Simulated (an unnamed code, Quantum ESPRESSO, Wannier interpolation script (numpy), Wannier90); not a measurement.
**1 ML V on Ru(0001), fcc site, 1 substrate layers: anisotropy of the anomalous Hall effect**

The moments of 1 ML V on Ru(0001), fcc site, 1 substrate layers are set along different axes. Does the Hall vector follow them, and does its size change?

Calculated with the unnamed code; PBE, plane waves, spinors with spin–orbit coupling; Wannier interpolation.

## 1. Set-up

The cell holds 2 atoms: 1 Ru and 1 V. Its edges and angles: a = 2.706 Å, b = 2.706 Å, c = 16.193 Å, α = 90.0°, β = 90.0°, γ = 120.0°. pseudomorphic film on a typed substrate lattice, hard-sphere layer spacings, unrelaxed, 14 A of vacuum. Vacuum lies along c.

 

## 2. SCF on spinors, the unnamed code

Without spin–orbit coupling the anomalous Hall conductivity of a collinear magnet vanishes, so the run uses two-component states. It also sets the energy scale for the windows of the Wannier step. With the coupling on, the direction of the moments lowers the symmetry and decides which components may be finite. A path through the zone is solved too, as a test for the model.

Starting order: parallel moments, majority spin along (0.00, 0.00, 1.00).

The input, input.yaml:

```yaml
crystal:
  lattice:
    - [2.7058, 0.0, 0.0]
    - [-1.3529, 2.343292, 0.0]
    - [0.0, 0.0, 16.193458]
  atoms:
    - { symbol: Ru, position: [0.0, 0.0, 0.432273], spin: 1.5, spin_axis: [0.0, 0.0, 1.0] }
    - { symbol: V, position: [0.666667, 0.333333, 0.567727], spin: 1.5, spin_axis: [0.0, 0.0, 1.0] }
kpoints:
  mp_grid: { grid: [9, 9, 1] }
  band_path:
    path:
      - [0.0, 0.0, 0.0]
      - [0.499999963, 4.93e-08, 0.0]
      - [0.3333333087, 0.3333334073, 0.0]
      - [0.0, 0.0, 0.0]
    npoints: 15
scf:
  occupations: { method: fermi_dirac, width: 0.05 }
  n_extra_bands: 25
  max_iter: 120
hamiltonian:
  xc: pbe
  pseudopotentials: { kind: nc_fr }
magnetization:
  noncollinear: true
  spin_orbit: true
basis:
  ecutwfc: 910.0
output:
  write_bands: true
  eigenvalues: true
checkpoint:
  write: ck
```

The run is started by

```bash
> dft run input.yaml --threads 2 --pin off --max-ram 6144MiB --backend cpu --events-out ev --progress --plain --runs-dir out
```

Numbers of over 12 decimals in the logs are rounded to 6 here.

What it wrote:

```text
[...]
k-point 0: bands = [... 25 lower, 0.7543, 1.0856, 1.6865, 1.7002, 2.0406, 2.2824, 2.3656, 2.7399, ... 21 higher]
  k-point 1: bands = [... 25 lower, 0.8338, 1.0420, 1.4233, 1.4592, 1.8563, 2.0206, 2.3097, 2.3382, ... 21 higher]
  k-point 2: bands = [... 25 lower, 1.2102, 1.3233, 1.6674, 1.7437, 1.9624, 2.0528, 2.2039, 2.3331, ... 21 higher]
  k-point 18: bands = [... 25 lower, 0.3565, 1.1893, 1.2198, 2.3094, 2.3134, 2.7555, 3.3052, 3.4284, ... 21 higher]
[key lines of the parts left out:]
SCF converged after 31 iterations
Magnetization: |M| = 1.3330 μB,  M = (+0.0000, +0.0000, +1.3330) μB
Free energy (F): -4756.607904 eV
Fermi energy:    2.041653 eV
```

Run time: 2 min. Hardware: 2 threads of Arm Neoverse V2, shared host; peak memory 1.1 GiB; 4.1 min of CPU time.

This step gave:

| Quantity | Value |
| --- | --- |
| Fermi energy | 2.042 eV |
| magnetization | 1.333 μB |

The run ends ferromagnetic; some typed moments changed sign, turned or fell under 0.15 μB.

The cutoff lies under the one recommended for these potentials, to save time; total energies need not be converged at it.

## 3. Overlaps and projections

Hall sums need up to millions of k-points, far too many to solve directly. Wannier functions carry the Hamiltonian from a coarse mesh to any point. States in the frozen window are kept exactly on the mesh, and the wide outer window gives the s and p orbitals states to project on.

Trial orbitals: Ru 5s, Ru 5p, Ru 4d, V 4s, V 4p and V 3d (36 spinor functions). The windows are counted from the Fermi energy of the run before: outer to 38.0 eV above it, frozen to 3.0 eV.

input.yaml, the sections that differ from step 2:

```yaml
kpoints:
  mp_grid: { grid: [9, 9, 1] }
checkpoint:
  read: ck
  post_process_only: true
output:
  wannier:
    kmesh: [6, 6, 1]
    projections:
      - { species: Ru, l: s, shell: 5 }
      - { species: Ru, l: p, shell: 5 }
      - { species: Ru, l: d, shell: 4 }
      - { species: V, l: s, shell: 4 }
      - { species: V, l: p, shell: 4 }
      - { species: V, l: d, shell: 3 }
    seedname: w
    disentanglement:
      window: [-4.11, 40.04]
      frozen_window: [-4.11, 5.04]
      conv_tol: 1.0e-07
      mix: 1.0
    minimise: true
    conv_tol: 1.0e-05
    max_iter: 1500
    write_tb: true
    ahc: { kmesh: [18, 18, 1], sigma_tolerance_s_per_cm: 10.0 }
# crystal, scf, hamiltonian, magnetization, basis: as in step 2
```

What it wrote:

```text
[...]
Ru: the file doesn't list 5p, so it is added from the neutral free atom
V: the file doesn't list 4p, so it is added from the neutral free atom
[...]
Crystal: 2 atoms, lattice volume = 102.674 Å³
Basis set: ecut = 910 eV, 6487 PW (Γ)
Bands: 54, of which v1, the nominal top of the filled ones, is band 29 counted from 1 (28 counted from 0)
Symmetry: 3 space group operations + 3 with time reversal
[...]
WARN: <dir> 134 periodic images of 130 elements of H(R) lie 4.88e-4 to 1.95e-3 Å beyond their element's nearest image, near the 9.77e-4 Å window within which an element is shared among its images; whether they share it moves the interpolated H(k) by 1.0e-2 eV (Frobenius norm, root mean square over the Brillouin zone); at the model's own mesh points H(k) does not change
[key lines of the parts left out:]
Magnetization: |M| = 1.3330 μB,  M = (+0.0000, +0.0000, +1.3330) μB
Free energy (F): -4756.607904 eV
Fermi energy:    2.041653 eV
```

Elapsed: 8.8 min, on 2 threads; peak memory 2.4 GiB.

This step gave:

```yaml
gauge_invariant_spread: 28.19 Å²
total_spread: 29.64 Å²
line_searches_of_the_spread: 36
subspace_iterations: 2812
mean_miss_of_frozen_states_between_mesh_points: 0.01020 eV
```

The run warns that some states missed the solver's threshold; the test on the path below shows whether that reached the model.

## 4. Interpolation on dense meshes

The Berry curvature peaks sharply where spin–orbit coupling splits states near the Fermi energy, so the sum is repeated on finer meshes, and a temperature smooths the occupation step.

A script picks the subspace from the projections, lowers the spread by a short descent, and takes spin and orbital operators from the orthonormalised projections. Pairs of states closer than 0.02 eV are damped in the spin and orbital sums (the key broadening serves the optics alone). Meshes are rounded to multiples of the Wannier mesh, and the results are averaged over the point group, which imposes its zeros and equalities. The tops of the windows are set anew from the energies on the Wannier mesh. The key l_leaves_out drops the listed p shells from the orbital operator. The cell holds 16.2 Å along the normal, vacuum included. Logs give S/cm of that cell; tables and results give the sheet's conductance, and components with a current or field along the normal have no meaning. The axis is that of the majority spin, which the programs print as a positive magnetization.

The input, berry.in:

```
seed = w
model = projections
fermi_energy = 2.04165
temperature = 300
threads = 2
electrons = 13
moments = -0.000 0.000 -0.040  0.000 0.000 1.006
meshes = 54 54 1  114 114 1  168 168 1
reduce_mesh = true
outer_window = -4.11 40.01
frozen_window = -4.11 5.04
subspace_iterations = 15
spread_steps = 150
start = atomic
l_leaves_out = 2 5  # p shells of the metals
broadening = 0.1
plane = -0.5 -0.5 -0.0  1 0 0  0 1 0
plane_points = 61
node_window = 0.2
node_mesh = 14
tight_binding_limit = true
bands_file = bands.tsv
path = 0 0 0  0.49999996 4.93e-08 0  0.33333331 0.33333341 0  0 0 0
check_window = 1.5
```

The run is started by

```bash
> python berry.py berry.in
```

What it wrote:

```text
Wannier interpolation of Berry-phase quantities

 bands 164, functions 36, k-points 36 (6 6 1), neighbours 8
 states in the outer window: 119 to 147; frozen: 20 to 26
 subspace: Omega_I = 31.5272 A^2 after 15 iterations; least singular value of the projections 1.02e-05; spread descent 150 steps; share on the trial orbitals 0.9572
 total spread 41.4994 A^2
   n      centre (A)                     spread (A^2)
   1    0.2617    0.7115    7.1414     1.5244
   2    0.0061    0.0589    7.0379     0.8658
   3    0.0262    0.0792    5.8246     1.3750
   4    0.0104    0.0342    5.8303     1.4271
   5   -0.7989    0.0229    6.9516     1.6294
   6    0.9293    0.0444    7.0254     1.7596
[...]
sums are averaged over 6 operations of the point group (3 with time reversal)
 Fermi level of the model for 13 electrons at 300 K: 2.0872 eV (+46 meV from the typed one)

 bands on the path within 1.5 eV of the Fermi level: miss against the run's own, r.m.s. 9.9 meV, largest 55 meV (940 levels)
 model ready after 16 s

 anomalous Hall conductivity at the Fermi level (S/cm)
   mesh            T = 0: yz          zx          xy    |  T: yz          zx          xy       seconds   points summed
   54   54    1          0.0         0.0       126.1  |         0.0         0.0        19.0       3.7      2916
  114  114    1          0.0         0.0      -151.0  |         0.0         0.0       -59.7       3.1      2520
  168  168    1          0.0         0.0       -54.6  |         0.0         0.0       -53.9       6.3      5220
 mesh 54 54 1: spin Hall z:xy x:yz y:zx      -6.4       7.6     -11.8; orbital    1904.9    -193.7     454.8; Nernst   0.000   0.000   0.872
 mesh 114 114 1: spin Hall z:xy x:yz y:zx      -0.3       6.6     -12.9; orbital    1915.0    -193.2     463.5; Nernst   0.000   0.000   1.173
 mesh 168 168 1: spin Hall z:xy x:yz y:zx       0.5       6.6     -13.1; orbital    1915.5    -193.1     465.7; Nernst   0.000   0.000   1.165
 without the off-diagonal position elements, mesh 114 114 1, at T:         0.0         0.0       -62.8
 largest part removed by the averaging on the shifted mesh 54 54 1 (noise of model and mesh): ahc 2, shc 53, ohc 88

 at the Fermi level, T = 300 K: states below 13.000, density of states 2.454 /eV a cell
 anomalous Nernst conductivity yz zx xy (A/(m K)):     0.000     0.000     1.165
 plasma energies xx yy zz (eV):    3.459    3.459    0.000
 spin moment of the model (muB):    0.000    0.000    1.408
 orbital moment about the atoms (muB):   0.0000   0.0000  -0.0319
 spin Hall conductivity ((hbar/e) S/cm); rows current, columns field
   x        57.7        0.0        0.0
             0.0      -57.7        6.6
             0.0       13.1        0.0
   y         0.0      -57.7       -6.6
           -57.7        0.0        0.0
           -13.1        0.0        0.0
   z         0.0        0.5        0.0
            -0.5        0.0        0.0
             0.0        0.0        0.0
 orbital (atom-centred) Hall conductivity ((hbar/e) S/cm); rows current, columns field
   x        52.2        0.0        0.0
             0.0      -52.2     -193.1
             0.0     -465.7        0.0
   y         0.0      -52.2      193.1
           -52.2        0.0        0.0
           465.7        0.0        0.0
   z         0.0     1915.5        0.0
         -1915.5        0.0        0.0
             0.0        0.0        0.0
 Berry curvature dipole D_ab:   0.0000  -0.0127   0.0000   0.0127   0.0000   0.0000   0.0000   0.0000   0.0000

[...]
curvature map on 61 x 61 points: largest |Omega| x y z (A^2)       15.9       19.9     1183.7

 touching points of neighbouring bands within 0.2 eV: 0 found (1 s; the search isn't exhaustive)
    k (fractional)              lower band  E-EF (eV)  Chern number

 done after 35 s
```

The job ended after 35 s (2 threads; peak memory 0.61 GiB; 52 s of CPU time).

Counting electrons on the dense mesh moves the Fermi energy by +46 meV from the typed one; the mesh and smearing of the self-consistent run and the miss of the model all enter. All sums of the script use the moved value.

The model follows the run's bands within 1.5 eV of the Fermi energy to 9.9 meV r.m.s. and 55 meV at worst, inside the 50 and 400 meV that were set as limits.

On the meshes from coarse to fine the Hall conductance at 300 K reads 0.080, -0.250 and -0.225 e²/h. The last step changes it by about 11 %, so the sum is not converged.

On the meshes from coarse to fine the spin Hall component z:xy at 300 K reads -0.027, -0.001 and 0.002 (hbar/e) e²/h. The value is small, and the last step changes it by about 0.003.

T = 300 K, mesh [168, 168, 1]. The anomalous Hall conductivity, xy by shift of the Fermi energy, zero at the neutral filling:

| shift of the Fermi energy (eV) | anomalous Hall conductivity, xy (e²/h) |
| --- | --- |
| -1.50 | 0.768 |
| -1.35 | 0.262 |
| -1.20 | 1.03 |
| -1.05 | -0.109 |
| -0.95 | -1.23 |
| -0.80 | 0.142 |
| -0.65 | 0.663 |
| -0.50 | 0.171 |
| -0.35 | 1.52 |
| -0.20 | 0.632 |
| -0.05 | 0.167 |
| 0.00 | -0.225 |
| 0.05 | -0.457 |
| 0.20 | -0.651 |
| 0.35 | -0.502 |
| 0.50 | -0.695 |
| 0.65 | -0.11 |
| 0.80 | -1.00 |
| 0.95 | -0.383 |
| 1.05 | -0.284 |
| 1.20 | -0.035 |
| 1.35 | -1.03 |
| 1.50 | -0.867 |

T = 300 K, mesh [168, 168, 1]. The spin Hall conductivity, z:xy by shift of the Fermi energy, zero at the neutral filling:

shift of the Fermi energy (eV), spin Hall conductivity, z:xy ((hbar/e) e²/h) and a bar from the least value:
```
    -1.50     -0.242 #####
    -1.40      0.039 ############
    -1.30      0.301 ###################
    -1.20     -0.104 ########
    -1.10     -0.410 
    -1.00     -0.102 ########
    -0.90      0.454 #######################
    -0.80      0.522 #########################
    -0.65      0.029 ############
    -0.55      0.161 ################
    -0.45     -0.226 #####
    -0.35      0.094 ##############
    -0.25     -0.102 ########
    -0.15     -0.299 ###
    -0.05     -0.011 ###########
     0.00      0.002 ###########
     0.05      0.059 #############
     0.15     -0.099 ########
     0.25      0.178 ################
     0.35     -0.154 #######
     0.45     -0.357 #
     0.55     -0.403 
     0.65     -0.257 ####
     0.80     -0.026 ##########
     0.90     -0.171 ######
     1.00     -0.095 #########
     1.10      0.034 ############
     1.20      0.000 ###########
     1.30      0.377 #####################
     1.40      0.694 ##############################
     1.50      0.512 #########################
```

## 5. Self-consistent run, the unnamed code

The moments are set along another axis, and the chain is run anew.

Starting order: parallel moments, majority spin along (1.00, 0.00, 0.00).

input.yaml, the sections that differ from step 3:

```yaml
crystal:
  lattice:
    - [2.7058, 0.0, 0.0]
    - [-1.3529, 2.343292, 0.0]
    - [0.0, 0.0, 16.193458]
  atoms:
    - { symbol: Ru, position: [0.0, 0.0, 0.432273], spin: 1.5, spin_axis: [1.0, 0.0, 0.0] }
    - { symbol: V, position: [0.666667, 0.333333, 0.567727], spin: 1.5, spin_axis: [1.0, 0.0, 0.0] }
kpoints:
  mp_grid: { grid: [9, 9, 1] }
  band_path:
    path:
      - [0.0, 0.0, 0.0]
      - [0.499999963, 4.93e-08, 0.0]
      - [0.3333333087, 0.3333334073, 0.0]
      - [0.0, 0.0, 0.0]
    npoints: 15
output:
  write_bands: true
  eigenvalues: true
checkpoint:
  write: ck
# scf, hamiltonian, magnetization, basis: as in step 3
```

The run is started by

```bash
> dft run input.yaml --threads 2 --pin off --max-ram 6144MiB --backend cpu --events-out ev --progress --plain --runs-dir out
```

What it wrote:

```text
[...]
Crystal: 2 atoms, lattice volume = 102.674 Å³
Basis set: ecut = 910 eV, 6487 PW (Γ)
Bands: 54, of which v1, the nominal top of the filled ones, is band 29 counted from 1 (28 counted from 0)
Symmetry: 2 space group operations
[...]
k-points: 45 of 81
Projection manifold: j_resolved (fully-relativistic pseudo-atomic orbitals)
[...]
k-point 0: bands = [... 25 lower, 0.7548, 1.0844, 1.6923, 1.6926, 2.0409, 2.3214, 2.3217, 2.7396, ... 21 higher]
  k-point 1: bands = [... 25 lower, 0.8374, 1.0193, 1.4417, 1.4754, 1.8543, 2.0318, 2.3239, 2.3351, ... 21 higher]
  k-point 2: bands = [... 25 lower, 1.2276, 1.3181, 1.7030, 1.7225, 1.9815, 2.0079, 2.2276, 2.3379, ... 21 higher]
  k-point 44: bands = [... 25 lower, 1.4493, 1.5133, 1.7265, 1.7783, 2.5249, 2.9831, 3.2986, 3.7189, ... 21 higher]
[key lines of the parts left out:]
SCF converged after 31 iterations
Magnetization: |M| = 1.3379 μB,  M = (+1.3379, +0.0000, -0.0000) μB
Free energy (F): -4756.608003 eV
Fermi energy:    2.040606 eV
```

It took 4 min on 2 threads; peak memory 1.3 GiB.

Read from the output:

| Item | Value |
| --- | --- |
| Fermi energy | 2.041 eV |
| magnetization | 1.338 μB |

The run ends ferromagnetic; some typed moments changed sign, turned or fell under 0.15 μB.

## 6. The Wannier set

The Wannier step is made anew for this run.

Trial orbitals: Ru 5s, Ru 5p, Ru 4d, V 4s, V 4p and V 3d (36 spinor functions). The windows are counted from the Fermi energy of the run before: outer to 38.0 eV above it, frozen to 3.0 eV.

input.yaml, the sections that differ from step 5:

```yaml
kpoints:
  mp_grid: { grid: [9, 9, 1] }
checkpoint:
  read: ck
  post_process_only: true
output:
  wannier:
    kmesh: [6, 6, 1]
    projections:
      - { species: Ru, l: s, shell: 5 }
      - { species: Ru, l: p, shell: 5 }
      - { species: Ru, l: d, shell: 4 }
      - { species: V, l: s, shell: 4 }
      - { species: V, l: p, shell: 4 }
      - { species: V, l: d, shell: 3 }
    seedname: w
    disentanglement: { window: [-4.11, 40.04], frozen_window: [-4.11, 5.04] }
# crystal, scf, hamiltonian, magnetization, basis: as in step 5
```

What it wrote:

```text
[...]
Ru: the file doesn't list 5p, so it is added from the neutral free atom
V: the file doesn't list 4p, so it is added from the neutral free atom
[...]
Crystal: 2 atoms, lattice volume = 102.674 Å³
Basis set: ecut = 910 eV, 6487 PW (Γ)
Bands: 54, of which v1, the nominal top of the filled ones, is band 29 counted from 1 (28 counted from 0)
Symmetry: 2 space group operations
[...]
--- Band table (eV; the first three rows and the last of 45) ---
  k-point 0: bands = [... 25 lower, 0.7548, 1.0844, 1.6923, 1.6926, 2.0409, 2.3214, 2.3217, 2.7396, ... 21 higher]
  k-point 1: bands = [... 25 lower, 0.8374, 1.0193, 1.4417, 1.4754, 1.8543, 2.0318, 2.3239, 2.3351, ... 21 higher]
  k-point 2: bands = [... 25 lower, 1.2276, 1.3181, 1.7030, 1.7225, 1.9815, 2.0079, 2.2276, 2.3379, ... 21 higher]
  k-point 44: bands = [... 25 lower, 1.4493, 1.5133, 1.7265, 1.7783, 2.5249, 2.9831, 3.2986, 3.7189, ... 21 higher]
[key lines of the parts left out:]
Magnetization: |M| = 1.3379 μB,  M = (+1.3379, +0.0000, -0.0000) μB
Free energy (F): -4756.608003 eV
Fermi energy:    2.040606 eV
```

Elapsed: 13 min, on 2 threads; peak memory 2.6 GiB.

The run warns that some states missed the solver's threshold; the test on the path below shows whether that reached the model.

The run wrote the overlaps, projections and energies for the next step.

[end of part 1 of 2]

[Logs and program files are shortened in this print: banners, set-up blocks, solver, clock and traceback lines can be left out without a mark of their own.]

[Logs are printed without paths, hosts, clocks, repeated set-up lines and the standing remarks that a program may print on its own settings, such as how far it seeks lower states.]

[Hosts, paths, dates, database ids (printed as entryN), source tags and the programs' standing remarks are cut or masked in the printed files.]

[Where a cell is said to come from a database of computed structures, the database is the Materials Project.]

[Lattice constants of own cells that a recipe calls measured were typed without a cited source.]

[This study's Quantum ESPRESSO runs used version 7.5.]
